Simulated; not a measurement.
## Ge3F2 (fluorine-terminated (110) film, 3 layers): band gap by G0W0 on PBEsol

How far does one-shot GW move the PBEsol gap of Ge3F2 (fluorine-terminated (110) film, 3 layers)?

Method: PBEsol, then G0W0 on it, plane waves, PAW.

## Step 1: The structure

The cell holds 10 atoms: 6 Ge and 4 F. Cell: a = 4.001 Å, b = 5.658 Å, c = 40.700 Å, α = 90.0°, β = 90.0°, γ = 90.0°. It derives from Ge. Vacuum lies along c.

The start is a generated structure, not a measured one. The Coulomb interaction is cut off across the vacuum.

## Step 2: Relaxing the structure

A relaxation at this level of theory: leftover forces would pass straight into the levels.

This step: DFT, PBEsol, plane waves, PAW; PAW set soft_1.

input.yaml

```yaml
crystal:
  lattice:
    - [4.000810168, 0.0, 0.0]
    - [0.0, 5.658, 0.0]
    - [0.0, 0.0, 40.7]
  atoms:
    - { symbol: Ge, position: [0.0, 0.0, 0.4508499977] }
    - { symbol: Ge, position: [0.0, 0.75, 0.5] }
    - { symbol: Ge, position: [0.5, 0.5, 0.5] }
    - { symbol: Ge, position: [0.5, 0.25, 0.4508499977] }
    - { symbol: Ge, position: [0.0, 0.0, 0.5491500023] }
    - { symbol: Ge, position: [0.5, 0.25, 0.5491500023] }
    - { symbol: F, position: [0.0, 0.827601046, 0.4169563619] }
    - { symbol: F, position: [0.5, 0.422398954, 0.4169563619] }
    - { symbol: F, position: [0.0, 0.827601046, 0.5830436381] }
    - { symbol: F, position: [0.5, 0.422398954, 0.5830436381] }
  periodic: [true, true, false]
kpoints:
  mp_grid: { grid: [6, 4, 1] }
hamiltonian:
  xc: pbesol
  pseudopotentials: { kind: paw, paw: { folder: soft_1 }, xc_functional: pbe }
scf:
  occupations: { method: fermi_dirac, width: 0.02 }
relax:
  f_tol: 0.02
  max_steps: 100
```

Run with:

```bash
> dft run input.yaml --threads 3 --pin off --max-ram 92160MiB --backend cuda --events-out ev --progress --plain --runs-dir out --devices 1 --max-vram 13GiB
```

Numbers of over 12 decimals in the logs are rounded to 6 here.

What it wrote:

```text
GPUs: using 1 of 1 available (devices: 1).
Engine: dft, x86_64-unknown-linux-gnu
Pseudopotentials: kind: paw
Pseudopotential: Ge, paw, valence charge 14, recommended cutoff 420 eV (normal), soft_1/Ge.paw
Pseudopotential: F, paw, valence charge 7, recommended cutoff 420 eV (normal), soft_1/F.paw
Functional definition: PBEsol
  exchange = pbesol_x
  correlation = pbesol_c
device memory: the entry about to start is reckoned to put 6.0 GiB on a device that reports 42.0 GiB free (of which the cap on the GPU budget leaves the run 13.0 GiB)
GPU FFT provider: cuFFT
GPU libraries: cuBLAS 13.8.2, cuFFT 12.4.0, cuSOLVER 12.3.4
Crystal: 10 atoms, lattice volume = 921.309 Å³
Basis set: ecut = 420 eV, 18095 PW (Γ), exchange–correlation on 54×80×576 points (8 copies of the dense FFT grid, shifted against one another)
Bands: 68, of which v1, the nominal top of the filled ones, is band 56 counted from 1 (55 counted from 0)
Symmetry: 8 space group operations
Space group: Pmma (ITA 51), of the structure as read, at distance tolerance 9.7e-5 Å
k-points: 12 of 24
Non-local potential: Ge, projectors of the file, l = 0: 2, l = 1: 2, l = 2: 3, l = 3: 1
Non-local potential: F, projectors of the file, l = 0: 2, l = 1: 2, l = 2: 1
PAW form: soft (Blöchl's): semilocal exchange-correlation on the pseudo side does not see the compensation charge
PAW frozen core: Ge, regenerated for the run's functional, and the local potential with it (the file was generated under x = pbe(κ = 0.804, μ = 0.219515), c = pbe(β = 0.066725))
PAW frozen core: F, regenerated for the run's functional, and the local potential with it (the file was generated under x = pbe(κ = 0.804, μ = 0.219515), c = pbe(β = 0.066725))
PAW one-centre angular grid: Ge, 590 points (default); XC on 64 Gauss nodes
PAW one-centre angular grid: F, 110 points (default); XC on 64 Gauss nodes
Initial density: superposition of atomic densities (neutral atoms: chi_scale 0, normalization atom)
Initial wavefunctions: pseudopotential atomic-orbital guess
GPU buffer pool allocated for 311040 grid points (all kernels)
GPU transforms: local potential and band sums: pruned to the plane-wave sphere, on 27×40×288
Functional: x = pbesol(κ = 0.804, μ = 0.123457), c = pbesol(β = 0.046)
SCF iter   1: F=—  HF=-28724.486770 eV  |F-HF|=—  |Δ(HF+E_count)|=         —  Δρ=3.45e-2  dr2=1.02e1  ethr=3.10e-3  ⟨swp⟩=9.0  Hψ=4037  notcnv=0  defer=16
preconditioner: auto → Resta (q_TF=auto, 1.920 Å⁻¹)  ε∞=1.4  [insulator: Δε(μ)=0.466 eV  Ē_g=21.455 eV  σ=0.020 eV  W_gap=1.00  n_scr=96 (ndim 8)  ℏωp=12.9 eV  f_vac=0.774  D(μ)=0.00/eV (n_scr^D=0)  ε∞_Penn≈1.4  vacuum switching on, ρ_ref=3.3e-2 e/Å³]
SCF iter   2: F=—  HF=-28722.857287 eV  |F-HF|=—  |Δ(HF+E_count)|=    1.63e0  Δρ=2.70e-2  dr2=4.84e0  ethr=3.10e-3  ⟨swp⟩=4.4  Hψ=1860  notcnv=0  defer=64
SCF iter   3: F=—  HF=-28721.996440 eV  |F-HF|=—  |Δ(HF+E_count)|=   8.61e-1  Δρ=8.46e-3  dr2=5.85e-1  ethr=3.10e-3  ⟨swp⟩=4.1  Hψ=1607  notcnv=0  defer=60
SCF iter   4: F=—  HF=-28721.924483 eV  |F-HF|=—  |Δ(HF+E_count)|=   7.20e-2  Δρ=2.79e-3  dr2=1.02e-1  ethr=5.22e-4  ⟨swp⟩=3.8  Hψ=1446  notcnv=0  defer=64
SCF iter   5: F=—  HF=-28721.908875 eV  |F-HF|=—  |Δ(HF+E_count)|=   1.56e-2  Δρ=7.69e-4  dr2=6.17e-3  ethr=9.07e-5  ⟨swp⟩=3.9  Hψ=1265  notcnv=0  defer=64
SCF iter   6: F=—  HF=-28721.908231 eV  |F-HF|=—  |Δ(HF+E_count)|=   6.44e-4  Δρ=2.26e-4  dr2=2.38e-4  ethr=5.51e-6  ⟨swp⟩=3.0  Hψ=1327  notcnv=0  defer=64
SCF iter   7: F=—  HF=-28721.908274 eV  |F-HF|=—  |Δ(HF+E_count)|=   4.36e-5  Δρ=4.83e-5  dr2=2.66e-5  ethr=2.12e-7  ⟨swp⟩=3.4  Hψ=1637  notcnv=0  defer=64
SCF iter   8: F=-28721.908276 eV  HF=-28721.908277 eV  |F-HF|=3.00e-7  |Δ(HF+E_count)|=   2.52e-6  Δρ=9.70e-6  dr2=7.35e-7  ethr=8.93e-9  ⟨swp⟩=6.0  Hψ=3354  notcnv=0
SCF 1 converged in 8 iterations: F = -28721.908276 eV  dr2 = 7.35e-7
  greatest PAW one-centre occupation: 0.999 electrons in one spin orbital (limit 2), on the Ge atom at site 5 (counted from 0), in its partial waves of l = 2
relax step   1: F+E_penalty+E_count = -28721.90827643 eV  Δ(F+E_penalty+E_count) = +0.000e0 eV  max|allowed force component| = 1.282e0 eV/Å  Δτ_max = 0.0000 Å  (8 SCF iters, dr2 threshold 1.00e-5 eV, accepted)
[...]
relax step   2: F+E_penalty+E_count = -28722.02117639 eV  Δ(F+E_penalty+E_count) = -1.129e-1 eV  max|allowed force component| = 5.641e-1 eV/Å  Δτ_max = 0.1544 Å  (6 SCF iters, dr2 threshold 1.00e-4 eV, accepted)
[...]
relax step   3: F+E_penalty+E_count = -28722.05953330 eV  Δ(F+E_penalty+E_count) = -3.836e-2 eV  max|allowed force component| = 3.575e-1 eV/Å  Δτ_max = 0.1947 Å  (6 SCF iters, dr2 threshold 1.99e-5 eV, accepted)
[...]
relax step   4: F+E_penalty+E_count = -28722.08435846 eV  Δ(F+E_penalty+E_count) = -2.483e-2 eV  max|allowed force component| = 2.857e-2 eV/Å  Δτ_max = 0.0829 Å  (6 SCF iters, dr2 threshold 2.48e-5 eV, accepted)
[...]
relax step   5: F+E_penalty+E_count = -28722.08435873 eV  Δ(F+E_penalty+E_count) = -2.732e-7 eV  max|allowed force component| = 2.852e-2 eV/Å  Δτ_max = 0.0000 Å  (3 SCF iters, accepted)
[...]
relax step   6: F+E_penalty+E_count = -28722.08483032 eV  Δ(F+E_penalty+E_count) = -4.716e-4 eV  max|allowed force component| = 4.327e-3 eV/Å  Δτ_max = 0.0119 Å  (6 SCF iters, accepted)
SCF converged after 6 iterations
Free energy (F): -28722.084830 eV
Harris-Foulkes:  -28722.084830 eV  (|F-HF|=1.51e-8)
Internal energy: -28722.084830 eV  (E = F + TS)
E sigma→0 (E₀):  -28722.084830 eV
Entropy (-TS):   -0.000000 eV (-0.000 meV/atom)
Fermi energy:    -6.493288 eV
--- Per-component energies (eV) ---
  E_band       = -2656.150437
  E_kinetic    = 1341.988935
  E_local      = -397616.987504  (includes V_loc(G=0)·N_el)
  E_nonlocal   = 1672.260811
  E_hartree    = 197386.747249
  E_xc         = -725.719294
  E_vxc        = -776.898585  (∫ρ·V_xc dr)
  E_paw        = -12632.059522  (= ΣΔE_a)
  E_vpaw       = -2049.988726  (= ΣTr[D̂ρ^β])
  E_aug_tail   = 0.002899  (compensation charges beyond the density's cutoff)
  E_ewald      = 181846.004198
  E_core_change = 5.677397  (= ΣΔE_core)
  E_smearing   = -0.000000  (= −TS)
  E_closure    = 0.000000  (closes the sum)
  Σ components = -28722.084830   (vs F -28722.084830, Δ=0.00e0)
--- Forces (eV/Å), atoms counted from 1 ---
  atom   1  Ge    -0.00000000    -0.00432652     0.00045926
  atom   2  Ge    -0.00000000     0.00357330     0.00000000
  atom   3  Ge     0.00000000    -0.00357330    -0.00000000
  atom   4  Ge     0.00000000     0.00432652     0.00045926
  atom   5  Ge    -0.00000000    -0.00432652    -0.00045926
  atom   6  Ge     0.00000000     0.00432652    -0.00045926
  atom   7  F     -0.00000000    -0.00064133    -0.00162721
  atom   8  F      0.00000000     0.00064133    -0.00162721
  atom   9  F     -0.00000000    -0.00064133     0.00162721
  atom  10  F      0.00000000     0.00064133     0.00162721
  max |Σ_I F_I| component: 3.47e-18 eV/Å
--- Relaxed structure (6 steps of the walk, 6 accepted, 0 SCFs on fresh bases) ---
  F+E_penalty+E_count = -28722.08483032 eV   max|allowed force component| = 4.327e-3 eV/Å
  cell:  # Å, volume = 921.3090 Å³
    - [4.000810168, 0.0, 0.0]
    - [0.0, 5.658, 0.0]
    - [0.0, 0.0, 40.7]
  atoms:
    - { symbol: Ge, position: [0, 0.00313411, 0.451040] }
    - { symbol: Ge, position: [0, 0.749380, 0.500000] }
    - { symbol: Ge, position: [0.5, 0.500620, 0.500000] }
    - { symbol: Ge, position: [0.5, 0.246866, 0.451040] }
    - { symbol: Ge, position: [0, 0.00313411, 0.548960] }
    - { symbol: Ge, position: [0.5, 0.246866, 0.548960] }
    - { symbol: F, position: [0, 0.818914, 0.416733] }
    - { symbol: F, position: [0.5, 0.431086, 0.416733] }
    - { symbol: F, position: [0, 0.818914, 0.583267] }
    - { symbol: F, position: [0.5, 0.431086, 0.583267] }
```

It took 15 s on 1 × NVIDIA H100 80GB HBM3 (shared by 6 runs) with 3 threads of AMD EPYC 7R13 (Zen 3), shared host; peak memory 1.1 GiB; 32 s of CPU time.

The steps of the relaxation:

| step | energy less that of the first step (eV) | largest force component (eV/Å) |
| --- | --- | --- |
| 1 | 0.0000 | 1.2820 |
| 2 | -0.1129 | 0.5641 |
| 3 | -0.1513 | 0.3575 |
| 4 | -0.1761 | 0.0286 |
| 5 | -0.1761 | 0.0285 |
| 6 | -0.1766 | 0.0043 |

The run keeps the 8 symmetry operations that it works with, so distortions that break them were not tested.

The atoms that moved most (Å):

| atom | dx | dy | dz | length |
| --- | --- | --- | --- | --- |
| F8 | 0.000 | 0.049 | -0.009 | 0.050 |
| F10 | 0.000 | 0.049 | 0.009 | 0.050 |
| F7 | 0.000 | -0.049 | -0.009 | 0.050 |
| F9 | 0.000 | -0.049 | 0.009 | 0.050 |
| Ge4 | 0.000 | -0.018 | 0.008 | 0.019 |
| Ge6 | 0.000 | -0.018 | -0.008 | 0.019 |
| Ge1 | 0.000 | 0.018 | 0.008 | 0.019 |
| Ge5 | 0.000 | 0.018 | -0.008 | 0.019 |

## Step 3: The PBEsol band structure

The cheap functional maps the bands first; the places of the edges decide which points the dearer methods must see.

The cell differs from the one that the last finished run ended in (c 40.700 → 36.800 Å).

input.yaml

```yaml
crystal:
  lattice:
    - [4.000810168, 0.0, 0.0]
    - [0.0, 5.658, 0.0]
    - [0.0, 0.0, 36.8]
  atoms:
    - { symbol: Ge, position: [0.0, 0.0031341128, 0.4458517281] }
    - { symbol: Ge, position: [0.0, 0.7493803981, 0.5] }
    - { symbol: Ge, position: [0.5, 0.5006196019, 0.5] }
    - { symbol: Ge, position: [0.5, 0.2468658872, 0.4458517281] }
    - { symbol: Ge, position: [0.0, 0.0031341128, 0.5541482719] }
    - { symbol: Ge, position: [0.5, 0.2468658872, 0.5541482719] }
    - { symbol: F, position: [0.0, 0.8189139309, 0.4079086255] }
    - { symbol: F, position: [0.5, 0.4310860691, 0.4079086255] }
    - { symbol: F, position: [0.0, 0.8189139309, 0.5920913745] }
    - { symbol: F, position: [0.5, 0.4310860691, 0.5920913745] }
  periodic: [true, true, false]
kpoints:
  mp_grid: { grid: [6, 4, 1] }
  band_path:
    path: [[0, 0, 0], [0.5, 0, 0], [0.5, 0.5, 0], [0, 0.5, 0], [0, 0, 0]]
    npoints: 10
hamiltonian:
  xc: pbesol
  pseudopotentials: { kind: paw, paw: { folder: soft_1 }, xc_functional: pbe }
scf:
  occupations: { method: fermi_dirac, width: 0.02 }
  n_extra_bands: 7
output:
  eigenvalues: true
  forces: true
  stress: true
  write_density: true
  write_potential: true
  elf: true
  volumetric_format: npy
```

What it wrote:

```text
[...]
GPUs: using 1 of 1 available (devices: 1).
[...]
GPU FFT provider: cuFFT
GPU libraries: cuBLAS 13.8.2, cuFFT 12.4.0, cuSOLVER 12.3.4
Crystal: 10 atoms, lattice volume = 833.026 Å³
Basis set: ecut = 420 eV, 16365 PW (Γ), exchange–correlation on 54×80×500 points (8 copies of the dense FFT grid, shifted against one another)
Bands: 63, of which v1, the nominal top of the filled ones, is band 56 counted from 1 (55 counted from 0)
Symmetry: 8 space group operations
[...]
k-points: 12 of 24
[...]
GPU buffer pool allocated for 270000 grid points (all kernels)
[...]
SCF iter   1: F=—  HF=-28724.861541 eV  |F-HF|=—  |Δ(HF+E_count)|=         —  Δρ=3.64e-2  dr2=1.10e1  ethr=3.10e-3  ⟨swp⟩=10.0  Hψ=3842  notcnv=0
[...]
SCF iter   9: F=-28722.084811 eV  HF=-28722.084811 eV  |F-HF|=2.16e-8  |Δ(HF+E_count)|=   9.76e-8  Δρ=2.95e-6  dr2=3.20e-8  ethr=8.93e-11  ⟨swp⟩=23.2  Hψ=9430  notcnv=0
SCF 1 converged in 9 iterations: F = -28722.084811 eV  dr2 = 3.20e-8
  Residual-converged pass: ⟨swp⟩=1.2  Hψ=825  notcnv=0  max |occ|·‖R‖ = 7.0e-9 eV (tolerance 1.0e-8 eV)  dr2=3.20e-8  dr2_onsite=1.04e-8  max |Δocc| = 9.8e-18
[...]
NSCF: frozen V_eff on 41 k-points
WARN: The output density's exchange-correlation potential varies sharply where the density is thin. Do not read a vacuum level from v_tot or v_xc, or from such a field of the output density. On a cell that repeats whose density bears no net charge and no dipole along the vacuum's axis use v_es (v_loc + v_h of the components); under efield.dipole_correction with no amplitude use v_es + v_field, which holds any externa [...]
SCF converged after 9 iterations
Free energy (F): -28722.084811 eV
[...]
Internal energy: -28722.084811 eV  (E = F + TS)
E sigma→0 (E₀):  -28722.084811 eV
Entropy (-TS):   -0.000000 eV (-0.000 meV/atom)
Fermi energy:    -6.493201 eV
[...]
--- Forces (eV/Å), atoms counted from 1 ---
  atom   1  Ge    -0.00000000    -0.00434100     0.00051869
  atom   2  Ge    -0.00000000     0.00358689    -0.00000000
  atom   3  Ge     0.00000000    -0.00358689     0.00000000
  atom   4  Ge     0.00000000     0.00434100     0.00051869
  atom   5  Ge    -0.00000000    -0.00434100    -0.00051869
  atom   6  Ge     0.00000000     0.00434100    -0.00051869
  atom   7  F     -0.00000000    -0.00054717    -0.00165421
  atom   8  F      0.00000000     0.00054717    -0.00165421
  atom   9  F     -0.00000000    -0.00054717     0.00165421
  atom  10  F      0.00000000     0.00054717     0.00165421
  max |Σ_I F_I| component: 1.08e-19 eV/Å
--- 2D stress c σ (N/m, compression-positive) ---
        2.468215      -0.000000       0.000000
       -0.000000       0.641517       0.000000
        0.000000       0.000000       0.000000
  P = ½ c Tr σ = 1.5549 N/m
--- Band table (eV; the first three rows and the last of 12) ---
  k-point 0: bands = [... 52 lower, -8.9410, -8.5661, -7.5463, -6.7891, -5.8454, -5.5659, -5.0100, -4.6423, ... 3 higher]
  k-point 1: bands = [... 52 lower, -8.7417, -8.3139, -7.5073, -7.2605, -6.1759, -5.2364, -5.2256, -4.3365, ... 3 higher]
  k-point 2: bands = [... 52 lower, -8.3532, -7.8685, -7.6219, -7.4681, -6.1743, -5.5424, -5.0362, -4.1344, ... 3 higher]
  k-point 11: bands = [... 52 lower, -8.8097, -8.8097, -8.7033, -8.7033, -5.2587, -5.2587, -3.3545, -3.3545, ... 3 higher]
```

Run time: 10 s. Hardware: 1 × NVIDIA H100 80GB HBM3 (shared by 6 runs) with 3 threads; peak memory 1.4 GiB.

Reading the cycles: dr2 is the Hartree energy of the density residual (eV), the measure of convergence; HF is the Harris–Foulkes estimate of the energy, which meets the free energy F at convergence.

This step gave:

```yaml
filled_bands: 56
gap: 0.5809 eV
valence_top_at: Γ
conduction_bottom_at: k = (0.000, 0.350, 0.000)
least_direct_gap: 0.9390 eV
cell_height: 36.8 Å
thickness_between_outer_atoms: 6.778 Å
ionisation_potential_top_face: 6.789 eV
electron_affinity_top_face: 6.208 eV
```

The gap is indirect, with the least direct gap 0.36 eV higher.

The electronic bands at the labelled points (eV, zero at the top of the highest nominally filled band):

| point | band 53 | band 54 | band 55 | band 56 | band 57 | band 58 | band 59 | band 60 |
| --- | --- | --- | --- | --- | --- | --- | --- | --- |
| Γ | -2.15 | -1.78 | -0.76 | 0.00 | 0.94 | 1.22 | 1.78 | 2.15 |
| halfway | -2.72 | -2.07 | -1.83 | -1.62 | 1.20 | 2.27 | 2.45 | 3.63 |
| X | -2.80 | -2.80 | -1.62 | -1.62 | 1.67 | 1.67 | 2.31 | 2.31 |
| halfway | -2.32 | -2.32 | -1.84 | -1.84 | 1.65 | 1.65 | 2.88 | 2.88 |
| S | -2.02 | -2.02 | -1.91 | -1.91 | 1.53 | 1.53 | 3.43 | 3.43 |
| halfway | -2.55 | -2.34 | -1.21 | -1.11 | 1.54 | 2.37 | 2.98 | 3.25 |
| Y | -1.56 | -1.08 | -0.83 | -0.68 | 0.61 | 1.25 | 1.75 | 2.65 |
| halfway | -1.95 | -1.52 | -0.72 | -0.47 | 0.61 | 1.55 | 1.56 | 2.45 |
| Γ | -2.15 | -1.78 | -0.76 | 0.00 | 0.94 | 1.22 | 1.78 | 2.15 |

Electrostatic potential energy in the cb plane at fractional x = 0.000, with atoms of Ge and F within 0.2 Å of it. With pseudopotentials it is smooth inside the atoms' cores, unlike the true potential.

Ten even steps from '0' (-31 eV) to '9' (0 eV), each cell a mean:
```
99999999999999999998541010166666611101458999
99999999999999999981002101463113641012002899
99999999999999999970002656640110466562000799
99999999999999999982006887730110377886002899
99999999999999999998679988740110478899778999
99999999999999999999999998863113688999999999
99999999999999999999999998887667888999999999
99999999999999999999999998888888888999999999
99999999999999999999999988888888888899999999
99999999999999999999999888888888888889999999
99999999999999999999998888888888888888999999
99999999999999999999988767788888877678899999
99999999999999999999875323578888753236789999
99999999999999999999862010268888620102689999
99999999999999999999860121057887501210689999
```
Columns run along c (16.0 Å, from fractional 0.21 to 0.64 of the cell; values clipped at the 3rd and 97th percentile), rows up along b (5.7 Å). Atoms in or near the plane, at fractional coordinates: Ge at (0.45, 0.00), Ge at (0.50, 0.75), Ge at (0.55, 0.00), F at (0.41, 0.82), F at (0.59, 0.82).

ELF in the cb plane at fractional x = 0.000, with atoms of Ge and F within 0.2 Å of it. It is the smooth field of the valence electrons, not physical close to the nuclei.

Ten even steps from '0' (0.00) to '9' (0.81), each cell a mean:
```
00000000000000001368874122587668852224788631
00000000000000001489887335896557985337889841
00000000000000001589778436974224796348779841
00000000000000001379998324763433674138999730
00000000000000000147985102554224552016897410
00000000000000000013441001355445531002443100
00000000000000000000000000135554310000000000
00000000000000000000000000012332100000000000
00000000000000000000000000000110000000000000
00000000000000000000000010000000000100000000
00000000000000000000002332100000012332000000
00000000000000000000025654310000135564200000
00000000000000000000135555421001245555310000
00000000000000000000124323542112453234210000
00000000000000000123333252465445642523333210
```
Columns run along c (16.0 Å, from fractional 0.21 to 0.64 of the cell), rows up along b (5.7 Å). Atoms in or near the plane, at fractional coordinates: Ge at (0.45, 0.00), Ge at (0.50, 0.75), Ge at (0.55, 0.00), F at (0.41, 0.82), F at (0.59, 0.82).

[end of part 1 of 2]

[Paths, hosts, dates, memory and timing lines, banners, echoed tables and standing remarks are left out of the program output.]

[Logs are printed without paths, hosts, clocks, repeated set-up lines and the standing remarks that a program may print on its own settings, such as how far it seeks lower states.]

[Runs of the session that timed out or met a known fault of the program may be left out.]

[Cells called generated may have been cut or substituted from an entry of the Crystallography Open Database or the Materials Project.]

[Hosts, paths, dates, database ids (printed as entryN), source tags and the programs' standing remarks are cut or masked in the printed files.]
